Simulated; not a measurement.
# LiH (001) on BaMoO3(001): work function and capacitance, part 3 of 7

How does LiH (001) on BaMoO3(001) act as a gate dielectric or work-function layer?

Plane-wave DFT, PBEsol, built-in PAW (the session's first sound run).

So far, work function, upper face (eV): step 2 (the bare metal) 3.39; step 3 (19 atoms, units 1) 3.29.

## Step 6: Field on, atoms free, 19 atoms, units 1, field 0.1 V/Å

Now the atoms may follow the field. A weak field makes forces of meV/Å to tens of meV/Å, so the force tolerance is set well below the usual one.

input.yaml

```yaml
crystal:
  lattice:
    - [4.0800000039, 0.0, 0.0]
    - [0.0, 4.0800000039, 0.0]
    - [0.0, 0.0, 30.9817063374]
  atoms:
    - { symbol: Ba, position: [0.0, 0.0, 0.2904940064] }
    - { symbol: O, position: [0.5, 0.5, 0.2904940064] }
    - { symbol: Mo, position: [0.5, 0.5, 0.3551818982] }
    - { symbol: O, position: [0.0, 0.5, 0.3551818982] }
    - { symbol: O, position: [0.5, 0.0, 0.3551818982] }
    - { symbol: Ba, position: [0.0, 0.0, 0.41986979] }
    - { symbol: O, position: [0.5, 0.5, 0.41986979] }
    - { symbol: Mo, position: [0.5, 0.5, 0.4828063608] }
    - { symbol: O, position: [0.0, 0.5, 0.48310519] }
    - { symbol: O, position: [0.5, 0.0, 0.48310519] }
    - { symbol: Ba, position: [0.0, 0.0, 0.5500382436] }
    - { symbol: O, position: [0.5, 0.5, 0.5466035379] }
    - { symbol: Mo, position: [0.5, 0.5, 0.6083504914] }
    - { symbol: O, position: [0.0, 0.5, 0.6103545544] }
    - { symbol: O, position: [0.5, 0.0, 0.6103545544] }
    - { symbol: Li, position: [0.0, 0.0, 0.7015929954] }
    - { symbol: Li, position: [0.5, 0.5, 0.7205031791] }
    - { symbol: H, position: [0.0, 0.5, 0.7120773512] }
    - { symbol: H, position: [0.5, 0.0, 0.7120773512] }
kpoints:
  mp_grid: { grid: [8, 8, 1] }
hamiltonian:
  xc: pbesol
scf:
  occupations: { method: fermi_dirac, width: 0.1 }
  convergence: { dr2_threshold: 1.0e-10 }
efield:
  axis: 3
  dipole_correction: true
  ramp_position: 0.97
  ramp_width: 0.06
  amplitude: 0.1
relax:
  f_tol: 0.001
  max_steps: 60
  constraints: [{ sites: [0, 1, 2, 3, 4, 5, 6] }]
output:
  write_potential: true
  write_density: true
  volumetric_format: npy
```

On the command line:

```sh
> dft run input.yaml --threads 4 --pin off --max-ram 12288MiB --backend cpu --events-out ev --progress --plain --runs-dir out
```

Numbers of over 12 decimals in the logs are rounded to 6 here.

Log:

```text
[...]
Crystal: 19 atoms, lattice volume = 515.734 Å³
Basis set: ecut = 420 eV, 10095 PW (Γ), exchange–correlation on 60×60×432 points (8 copies of the dense FFT grid, shifted against one another)
Bands: 86, of which v1, the nominal top of the filled ones, is band 67 counted from 1 (66 counted from 0)
Symmetry: 8 space group operations
[...]
k-points: 15 of 64
[...]
SCF iter   1: F=—  HF=-37800.775247 eV  |F-HF|=—  |Δ(HF+E_count)|=         —  Δρ=1.13e-1  dr2=1.02e2  ethr=3.10e-3  p=0.153 e·Å  D=5.38e-2 V/Å  ΔV_dip=-1.67 eV  dr2_dipole=4.17e0  V_vac-E_F(+/−)=6.35/5.17 eV  ⟨swp⟩=13.1  Hψ=7762  notcnv=0  defer=1
[...]
SCF iter  29: F=-37777.802072 eV  HF=-37777.802072 eV  |F-HF|=5.09e-11  |Δ(HF+E_count)|=  5.82e-11  Δρ=5.11e-8  dr2=9.02e-11  ethr=1.00e-12  p=0.023 e·Å  D=7.94e-3 V/Å  ΔV_dip=-0.25 eV  dr2_dipole=5.06e-11  V_vac-E_F(+/−)=3.96/1.36 eV  ⟨swp⟩=6.6  Hψ=8062  notcnv=0
[...]
SCF 1 converged in 29 iterations: F = -37777.802072 eV  dr2 = 9.02e-11
[...]
relax step   1: F+E_penalty+E_count = -37777.80207182 eV  Δ(F+E_penalty+E_count) = +0.000e0 eV  max|allowed force component| = 2.586e-2 eV/Å  Δτ_max = 0.0000 Å  (29 SCF iters, accepted)
[...]
SCF iter  10: F=-37777.797991 eV  HF=-37777.797991 eV  |F-HF|=1.60e-10  |Δ(HF+E_count)|=  1.38e-10  Δρ=5.22e-8  dr2=6.76e-11  ethr=1.00e-12  p=0.047 e·Å  D=1.64e-2 V/Å  ΔV_dip=-0.51 eV  dr2_dipole=1.94e-12  V_vac-E_F(+/−)=3.70/1.36 eV  ⟨swp⟩=7.1  Hψ=6842  notcnv=0
[...]
SCF 2 converged in 10 iterations: F = -37777.797991 eV  dr2 = 6.76e-11
relax step   2: F+E_penalty+E_count = -37777.79799124 eV  Δ(F+E_penalty+E_count) = +4.081e-3 eV  max|allowed force component| = 1.162e-1 eV/Å  Δτ_max = 0.0460 Å  (10 SCF iters, rejected (line search))
SCF iter   1: F=—  HF=-37777.801710 eV  |F-HF|=—  |Δ(HF+E_count)|=         —  Δρ=3.60e-4  dr2=6.03e-3  ethr=4.65e-5  p=0.047 e·Å  D=1.64e-2 V/Å  ΔV_dip=-0.51 eV  dr2_dipole=4.71e-3  V_vac-E_F(+/−)=3.71/1.37 eV  ⟨swp⟩=3.6  Hψ=2045  notcnv=0  defer=40
[...]
SCF iter   9: F=-37777.802300 eV  HF=-37777.802300 eV  |F-HF|=1.46e-10  |Δ(HF+E_count)|=  2.40e-10  Δρ=4.03e-8  dr2=2.87e-11  ethr=1.00e-12  p=0.027 e·Å  D=9.56e-3 V/Å  ΔV_dip=-0.30 eV  dr2_dipole=1.25e-12  V_vac-E_F(+/−)=3.91/1.36 eV  ⟨swp⟩=7.1  Hψ=6944  notcnv=0
[...]
SCF 3 converged in 9 iterations: F = -37777.802300 eV  dr2 = 2.87e-11
relax step   3: F+E_penalty+E_count = -37777.80230016 eV  Δ(F+E_penalty+E_count) = -2.283e-4 eV  max|allowed force component| = 9.414e-3 eV/Å  Δτ_max = 0.0078 Å  (9 SCF iters, accepted)
[...]
relax step   4: F+E_penalty+E_count = -37777.80230300 eV  Δ(F+E_penalty+E_count) = -2.845e-6 eV  max|allowed force component| = 2.373e-3 eV/Å  Δτ_max = 0.0023 Å  (7 SCF iters, accepted)
SCF iter   1: F=—  HF=-37777.801450 eV  |F-HF|=—  |Δ(HF+E_count)|=         —  Δρ=2.88e-5  dr2=1.10e-5  ethr=8.80e-8  p=0.027 e·Å  D=9.56e-3 V/Å  ΔV_dip=-0.30 eV  dr2_dipole=2.18e-7  V_vac-E_F(+/−)=3.91/1.36 eV  ⟨swp⟩=2.2  Hψ=1784  notcnv=0  defer=37
[...]
SCF iter   7: F=-37777.802304 eV  HF=-37777.802304 eV  |F-HF|=1.31e-10  |Δ(HF+E_count)|=  7.28e-11  Δρ=3.38e-8  dr2=1.93e-11  ethr=1.00e-12  p=0.027 e·Å  D=9.55e-3 V/Å  ΔV_dip=-0.30 eV  dr2_dipole=1.12e-11  V_vac-E_F(+/−)=3.91/1.36 eV  ⟨swp⟩=6.5  Hψ=5906  notcnv=0
[...]
SCF 5 converged in 7 iterations: F = -37777.802304 eV  dr2 = 1.93e-11
relax step   5: F+E_penalty+E_count = -37777.80230425 eV  Δ(F+E_penalty+E_count) = -1.248e-6 eV  max|allowed force component| = 7.807e-4 eV/Å  Δτ_max = 0.0011 Å  (7 SCF iters, accepted)
[...]
SCF converged after 7 iterations
Free energy (F): -37777.802304 eV
[...]
Internal energy: -37777.613147 eV  (E = F + TS)
E sigma→0 (E₀):  -37777.707725 eV
Entropy (-TS):   -0.189158 eV (-9.956 meV/atom)
Fermi energy:    4.075843 eV
Dipole field:    D = 0.009545 V/Å  (p = 0.027203 e·Å, saw-weighted, corrected)
Work function:   not extracted (applied field tilts the vacuum); planar V_es + V_field profile in the machine report
[...]
--- Forces (eV/Å), atoms counted from 1 ---
  atom   1  Ba    -0.00000000     0.00000000     0.76538203
  atom   2  O     -0.00000000     0.00000000     0.02564431
  atom   3  Mo     0.00000000     0.00000000    -0.38724739
  atom   4  O     -0.00000000     0.00000000    -0.20254960
  atom   5  O      0.00000000     0.00000000    -0.20254960
  atom   6  Ba     0.00000000     0.00000000     0.03021609
  atom   7  O      0.00000000     0.00000000    -0.02903405
  atom   8  Mo     0.00000000     0.00000000     0.00078070
  atom   9  O     -0.00000000     0.00000000     0.00003481
  atom  10  O      0.00000000     0.00000000     0.00003481
  atom  11  Ba     0.00000000     0.00000000    -0.00010598
  atom  12  O      0.00000000     0.00000000     0.00000351
  atom  13  Mo     0.00000000     0.00000000     0.00017342
  atom  14  O      0.00000000     0.00000000    -0.00019340
  atom  15  O      0.00000000     0.00000000    -0.00019340
  atom  16  Li     0.00000000     0.00000000    -0.00030009
  atom  17  Li    -0.00000000     0.00000000     0.00012266
  atom  18  H      0.00000000     0.00000000     0.00003183
  atom  19  H     -0.00000000     0.00000000     0.00003183
  max |Σ_I F_I| component: 2.82e-4 eV/Å
--- Band table (eV; the first three rows and the last of 15) ---
  k-point 0: bands = [... 63 lower, 2.2212, 2.3206, 2.6328, 2.6328, 2.6370, 3.6811, 3.6811, 4.0357, ... 15 higher]
  k-point 1: bands = [... 63 lower, 2.6114, 2.6812, 2.7448, 2.9310, 3.0832, 3.6772, 3.6920, 3.8000, ... 15 higher]
  k-point 2: bands = [... 63 lower, 2.6648, 2.9575, 3.5265, 3.5549, 3.6509, 3.7435, 3.9286, 4.1495, ... 15 higher]
  k-point 14: bands = [... 63 lower, 1.6229, 4.8055, 4.8055, 5.0190, 5.2302, 5.2302, 5.3884, 5.5553, ... 15 higher]
--- Relaxed structure (5 steps of the walk, 4 accepted, 0 SCFs on fresh bases) ---
  F+E_penalty+E_count = -37777.80230425 eV   max|allowed force component| = 7.807e-4 eV/Å
  atoms:
    - { symbol: Ba, position: [0.0, 0.0, 0.290494] }
    - { symbol: O, position: [0.5, 0.5, 0.290494] }
    - { symbol: Mo, position: [0.5, 0.5, 0.355182] }
    - { symbol: O, position: [0.0, 0.5, 0.355182] }
    - { symbol: O, position: [0.5, 0.0, 0.355182] }
    - { symbol: Ba, position: [0.0, 0.0, 0.419870] }
    - { symbol: O, position: [0.5, 0.5, 0.419870] }
    - { symbol: Mo, position: [0.5, 0.5, 0.482814] }
    - { symbol: O, position: [0, 0.5, 0.483102] }
    - { symbol: O, position: [0.5, 0.0, 0.483102] }
    - { symbol: Ba, position: [0, 0.0, 0.550043] }
    - { symbol: O, position: [0.5, 0.5, 0.546611] }
    - { symbol: Mo, position: [0.5, 0.5, 0.608354] }
    - { symbol: O, position: [0, 0.5, 0.610318] }
    - { symbol: O, position: [0.5, 0.0, 0.610318] }
    - { symbol: Li, position: [0, 0.0, 0.701652] }
    - { symbol: Li, position: [0.5, 0.5, 0.720732] }
    - { symbol: H, position: [0, 0.5, 0.711881] }
    - { symbol: H, position: [0.5, 0.0, 0.711881] }
```

Elapsed: 2.6 min, on 4 threads of Arm Neoverse V1, shared host; peak memory 1.5 GiB; 10 min of CPU time.

The steps of the relaxation:

```csv
step,energy less that of the first step (eV),largest force component (eV/Å)
1,0.0000,0.0259
2,0.0041,0.1162
3,-0.0002,0.0094
4,-0.0002,0.0024
5,-0.0002,0.0008
```

Relaxation step 2 was tried and not accepted.

The run keeps the 8 symmetry operations that it works with, so distortions that break them were not tested.

The relaxed structure:

```xyz
19
Lattice="4.0800 0.0000 0.0000 0.0000 4.0800 0.0000 0.0000 0.0000 30.9817" Properties=species:S:1:pos:R:3
Ba    0.0000    0.0000    9.0000
O     2.0400    2.0400    9.0000
Mo    2.0400    2.0400   11.0041
O     0.0000    2.0400   11.0041
O     2.0400    0.0000   11.0041
Ba    0.0000    0.0000   13.0083
O     2.0400    2.0400   13.0083
Mo    2.0400    2.0400   14.9584
O     0.0000    2.0400   14.9673
O     2.0400    0.0000   14.9673
Ba    0.0000    0.0000   17.0413
O     2.0400    2.0400   16.9349
Mo    2.0400    2.0400   18.8478
O     0.0000    2.0400   18.9087
O     2.0400    0.0000   18.9087
Li    0.0000    0.0000   21.7384
Li    2.0400    2.0400   22.3295
H     0.0000    2.0400   22.0553
H     2.0400    0.0000   22.0553
```

Numbers from this step:

```yaml
energy_at_zero_smearing: -37777.7077 eV
dipole_along_the_normal: 0.02720 e·Å
```

The relaxation took 5 steps and lowered the energy by 2.3e-4 eV; the largest force on the free atoms ends at 7.8e-4 eV/Å.

The dipole is 0.0272 e·Å.

## Step 7: Relaxing in the field, 19 atoms, units 1, field -0.1 V/Å

The opposite sign, again from the field-free geometry; the difference of the two cancels what relaxes without a field.

input.yaml: that of step 6 with these lines changed.

```diff
@@ -37,3 +37,3 @@
   ramp_width: 0.06
-  amplitude: 0.1
+  amplitude: -0.1
 relax:
```

Log:

```text
[...]
Crystal: 19 atoms, lattice volume = 515.734 Å³
Basis set: ecut = 420 eV, 10095 PW (Γ), exchange–correlation on 60×60×432 points (8 copies of the dense FFT grid, shifted against one another)
Bands: 86, of which v1, the nominal top of the filled ones, is band 67 counted from 1 (66 counted from 0)
Symmetry: 8 space group operations
[...]
k-points: 15 of 64
[...]
SCF iter   1: F=—  HF=-37800.789011 eV  |F-HF|=—  |Δ(HF+E_count)|=         —  Δρ=1.13e-1  dr2=1.02e2  ethr=3.10e-3  p=-0.153 e·Å  D=-5.38e-2 V/Å  ΔV_dip=1.67 eV  dr2_dipole=4.61e0  V_vac-E_F(+/−)=5.15/6.35 eV  ⟨swp⟩=13.5  Hψ=7705  notcnv=0  defer=1
[...]
SCF iter  30: F=-37777.833210 eV  HF=-37777.833210 eV  |F-HF|=5.09e-11  |Δ(HF+E_count)|=  7.28e-11  Δρ=1.35e-8  dr2=2.29e-12  ethr=1.00e-12  p=-0.334 e·Å  D=-1.17e-1 V/Å  ΔV_dip=3.63 eV  dr2_dipole=3.65e-13  V_vac-E_F(+/−)=2.55/1.78 eV  ⟨swp⟩=7.7  Hψ=6639  notcnv=0
[...]
SCF 1 converged in 30 iterations: F = -37777.833210 eV  dr2 = 2.29e-12
[...]
relax step   1: F+E_penalty+E_count = -37777.83320992 eV  Δ(F+E_penalty+E_count) = +0.000e0 eV  max|allowed force component| = 2.526e-2 eV/Å  Δτ_max = 0.0000 Å  (30 SCF iters, accepted)
[...]
SCF iter   9: F=-37777.829124 eV  HF=-37777.829124 eV  |F-HF|=8.73e-11  |Δ(HF+E_count)|=  2.55e-10  Δρ=6.51e-8  dr2=7.49e-11  ethr=1.00e-12  p=-0.358 e·Å  D=-1.26e-1 V/Å  ΔV_dip=3.89 eV  dr2_dipole=1.77e-11  V_vac-E_F(+/−)=2.81/1.78 eV  ⟨swp⟩=7.4  Hψ=7315  notcnv=0
[...]
SCF 2 converged in 9 iterations: F = -37777.829124 eV  dr2 = 7.49e-11
relax step   2: F+E_penalty+E_count = -37777.82912413 eV  Δ(F+E_penalty+E_count) = +4.086e-3 eV  max|allowed force component| = 1.143e-1 eV/Å  Δτ_max = 0.0439 Å  (9 SCF iters, rejected (line search))
SCF iter   1: F=—  HF=-37777.833198 eV  |F-HF|=—  |Δ(HF+E_count)|=         —  Δρ=3.69e-4  dr2=6.49e-3  ethr=4.92e-5  p=-0.358 e·Å  D=-1.26e-1 V/Å  ΔV_dip=3.89 eV  dr2_dipole=4.65e-3  V_vac-E_F(+/−)=2.81/1.78 eV  ⟨swp⟩=3.6  Hψ=2044  notcnv=0  defer=27
[...]
SCF iter  10: F=-37777.833435 eV  HF=-37777.833435 eV  |F-HF|=6.55e-11  |Δ(HF+E_count)|=  5.82e-11  Δρ=2.76e-8  dr2=1.95e-11  ethr=1.00e-12  p=-0.339 e·Å  D=-1.19e-1 V/Å  ΔV_dip=3.68 eV  dr2_dipole=1.09e-11  V_vac-E_F(+/−)=2.60/1.78 eV  ⟨swp⟩=6.8  Hψ=6607  notcnv=0
[...]
SCF 3 converged in 10 iterations: F = -37777.833435 eV  dr2 = 1.95e-11
relax step   3: F+E_penalty+E_count = -37777.83343491 eV  Δ(F+E_penalty+E_count) = -2.250e-4 eV  max|allowed force component| = 1.110e-2 eV/Å  Δτ_max = 0.0071 Å  (10 SCF iters, accepted)
[...]
relax step   4: F+E_penalty+E_count = -37777.83343833 eV  Δ(F+E_penalty+E_count) = -3.416e-6 eV  max|allowed force component| = 2.164e-3 eV/Å  Δτ_max = 0.0017 Å  (7 SCF iters, accepted)
[...]
relax step   5: F+E_penalty+E_count = -37777.83343939 eV  Δ(F+E_penalty+E_count) = -1.060e-6 eV  max|allowed force component| = 1.039e-3 eV/Å  Δτ_max = 0.0011 Å  (6 SCF iters, accepted)
SCF iter   1: F=—  HF=-37777.833228 eV  |F-HF|=—  |Δ(HF+E_count)|=         —  Δρ=7.33e-6  dr2=4.50e-7  ethr=3.65e-9  p=-0.339 e·Å  D=-1.19e-1 V/Å  ΔV_dip=3.68 eV  dr2_dipole=2.46e-9  V_vac-E_F(+/−)=2.60/1.78 eV  ⟨swp⟩=2.1  Hψ=2621  notcnv=0  defer=25
[...]
SCF iter   6: F=-37777.833439 eV  HF=-37777.833439 eV  |F-HF|=1.82e-10  |Δ(HF+E_count)|=  2.26e-10  Δρ=6.90e-8  dr2=3.01e-11  ethr=1.00e-12  p=-0.339 e·Å  D=-1.19e-1 V/Å  ΔV_dip=3.68 eV  dr2_dipole=7.98e-12  V_vac-E_F(+/−)=2.60/1.78 eV  ⟨swp⟩=5.9  Hψ=7881  notcnv=0
[...]
SCF 6 converged in 6 iterations: F = -37777.833439 eV  dr2 = 3.01e-11
relax step   6: F+E_penalty+E_count = -37777.83343944 eV  Δ(F+E_penalty+E_count) = -4.742e-8 eV  max|allowed force component| = 5.682e-4 eV/Å  Δτ_max = 0.0002 Å  (6 SCF iters, accepted)
[...]
the search or the solves at the SCF's close seem to have found levels that the self-consistency loop had missed (the run counts 1). By its estimate they hold under 1e-12 electrons; where the run keeps them, the occupations were computed again with them
[...]
SCF converged after 6 iterations
Free energy (F): -37777.833439 eV
[...]
Internal energy: -37777.649618 eV  (E = F + TS)
E sigma→0 (E₀):  -37777.741529 eV
Entropy (-TS):   -0.183821 eV (-9.675 meV/atom)
Fermi energy:    4.273913 eV
Dipole field:    D = -0.118809 V/Å  (p = -0.338621 e·Å, saw-weighted, corrected)
Work function:   not extracted (applied field tilts the vacuum); planar V_es + V_field profile in the machine report
[...]
--- Forces (eV/Å), atoms counted from 1 ---
  atom   1  Ba     0.00000000     0.00000000     0.84401173
  atom   2  O      0.00000000     0.00000000    -0.08587942
  atom   3  Mo     0.00000000     0.00000000    -0.31629723
  atom   4  O     -0.00000000     0.00000000    -0.22213040
  atom   5  O      0.00000000     0.00000000    -0.22213040
  atom   6  Ba     0.00000000     0.00000000     0.03265268
  atom   7  O     -0.00000000     0.00000000    -0.03029060
  atom   8  Mo     0.00000000     0.00000000     0.00042345
  atom   9  O     -0.00000000     0.00000000    -0.00005030
  atom  10  O      0.00000000     0.00000000    -0.00005030
  atom  11  Ba    -0.00000000     0.00000000     0.00002155
  atom  12  O     -0.00000000     0.00000000    -0.00056824
  atom  13  Mo     0.00000000     0.00000000     0.00029987
  atom  14  O      0.00000000     0.00000000    -0.00002159
  atom  15  O      0.00000000     0.00000000    -0.00002159
  atom  16  Li     0.00000000     0.00000000     0.00013840
  atom  17  Li    -0.00000000     0.00000000    -0.00006582
  atom  18  H     -0.00000000     0.00000000    -0.00001069
  atom  19  H     -0.00000000     0.00000000    -0.00001069
  max |Σ_I F_I| component: 2.04e-5 eV/Å
--- Band table (eV; the first three rows and the last of 15) ---
  k-point 0: bands = [... 63 lower, 2.4166, 2.5163, 2.8255, 2.8255, 2.8339, 3.8723, 3.8723, 4.1905, ... 15 higher]
  k-point 1: bands = [... 63 lower, 2.8054, 2.8753, 2.9400, 3.1228, 3.2793, 3.8237, 3.8835, 3.9790, ... 15 higher]
  k-point 2: bands = [... 63 lower, 2.8582, 3.0918, 3.7209, 3.7501, 3.8418, 3.9359, 4.1244, 4.3393, ... 15 higher]
  k-point 14: bands = [... 63 lower, 1.7564, 4.9990, 4.9990, 5.1846, 5.4225, 5.4225, 5.5823, 5.7494, ... 15 higher]
--- Relaxed structure (6 steps of the walk, 5 accepted, 0 SCFs on fresh bases) ---
  F+E_penalty+E_count = -37777.83343944 eV   max|allowed force component| = 5.682e-4 eV/Å
  atoms:
    - { symbol: Ba, position: [0.0, 0.0, 0.290494] }
    - { symbol: O, position: [0.5, 0.5, 0.290494] }
    - { symbol: Mo, position: [0.5, 0.5, 0.355182] }
    - { symbol: O, position: [0.0, 0.5, 0.355182] }
    - { symbol: O, position: [0.5, 0.0, 0.355182] }
    - { symbol: Ba, position: [0.0, 0.0, 0.419870] }
    - { symbol: O, position: [0.5, 0.5, 0.419870] }
    - { symbol: Mo, position: [0.5, 0.5, 0.482804] }
    - { symbol: O, position: [0, 0.5, 0.483104] }
    - { symbol: O, position: [0.5, 0.0, 0.483104] }
    - { symbol: Ba, position: [0, 0.0, 0.550039] }
    - { symbol: O, position: [0.5, 0.5, 0.546591] }
    - { symbol: Mo, position: [0.5, 0.5, 0.608344] }
    - { symbol: O, position: [0, 0.5, 0.610390] }
    - { symbol: O, position: [0.5, 0.0, 0.610390] }
    - { symbol: Li, position: [0, 0.0, 0.701544] }
    - { symbol: Li, position: [0.5, 0.5, 0.720299] }
    - { symbol: H, position: [0, 0.5, 0.712289] }
    - { symbol: H, position: [0.5, 0.0, 0.712289] }
```

Elapsed: 2.8 min, on 4 threads; peak memory 1.5 GiB.

Relaxation path:

```csv
step,energy less that of the first step (eV),largest force component (eV/Å)
1,0.0000,0.0253
2,0.0041,0.1143
3,-0.0002,0.0111
4,-0.0002,0.0022
5,-0.0002,0.0010
6,-0.0002,0.0006
```

Relaxation step 2 was tried and not accepted.

The run keeps the 8 symmetry operations that it works with, so distortions that break them were not tested.

This step gave:

- energy at zero smearing: -37777.7415 eV
- dipole along the normal: -0.3386 e·Å

The relaxation took 6 steps and lowered the energy by 2.3e-4 eV; the largest force on the free atoms ends at 5.7e-4 eV/Å.

The dipole is -0.339 e·Å.

(Continued in part 4 of 7.)

[Logs are printed without paths, hosts, clocks, repeated set-up lines and the standing remarks that a program may print on its own settings, such as how far it seeks lower states.]

[Hosts, paths, dates, database ids (printed as entryN), source tags and the programs' standing remarks are cut or masked in the printed files.]

[Maps of the electrostatic potential energy from the program leave out the sawtooth potential of an applied field or a dipole correction, so their vacuum need not be flat; planar profiles and work functions include it.]
